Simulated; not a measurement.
# Gate voltage at the highest density: 2H-WTe2 monolayer

A layer charged from two gates alike needs a voltage that grows with the carrier density; the slope is e over the total capacitance.

Set-up. Plane waves with PAW datasets (the program's set soft_2), PBE-D3(BJ); isolated slab, charged sheets 5 Å from the outer atoms behind model barriers, atoms held, Fermi-Dirac smearing of 0.02585 eV. The voltage is that of the gates (their mean) against the layer's Fermi level, from the uncharged case, which has a gap of 1.20 eV.

| run | added electrons (10¹³ per cm²) | gate voltage (V) |
| --- | --- | --- |
| run 1 | 1.00 | 0.94 |
| run 2 | 3.00 | 1.62 |
| run 3 | 6.00 | 2.61 |
| run 4 | 10.00 | ? |

Q: Estimate the withheld value from the rows shown.

A least-squares line through the 3 rows shown has slope 0.3337 and intercept 0.6110; no row lies more than 0.01 V off it. The capacitance is 1.602/0.3337 = 4.80 µF/cm², against 3.54 µF/cm² for plates 5 Å apart in vacuum on both sides; it is the larger, as where the added charge has its centre outside the outer atoms (not examined here). The intercept is mostly the shift of the Fermi level from inside the gap to the band edge. At 10.00 it gives 0.3337 × 10.00 + 0.6110 = 3.95 V, beyond the rows fitted. Rounding and scatter of the rows alone allow about ±0.021 V there.

The run itself gives 3.89 V: a miss of −0.06 V, or 1.5 % of the value. The capacitance rises a little towards the highest density.

**Limits.** The gates are model sheets, not atoms, and low densities sample few k-points. Spin-orbit coupling is left out, which changes the bands of elements this heavy.

Wall times in the study that this comes from, which may hold more runs than are used here (PBE-D3(BJ), Te2W, 3 atoms, cutoff 420 eV), all on 8 threads of Arm Neoverse V2, shared host:

| run | charge | k-mesh | wall time |
| --- | --- | --- | --- |
| cell relaxation | 0 | 12×12×1 | 27 s |
| SCF, bands and DOS | 0 | 48×48×1 | 62 s |
| SCF | -0.010668 | 48×48×1 | 70 s |
| SCF | -0.032004 | 48×48×1 | 58 s |
| SCF | -0.064006 | 48×48×1 | 57 s |
| SCF | -0.106676 | 48×48×1 | 56 s |
| SCF | +0.010668 | 48×48×1 | 66 s |
| SCF | +0.032004 | 48×48×1 | 66 s |
| SCF, bands and DOS | +0.064006 | 48×48×1 | 66 s |
| SCF, bands and DOS | +0.106676 | 48×48×1 | 64 s |
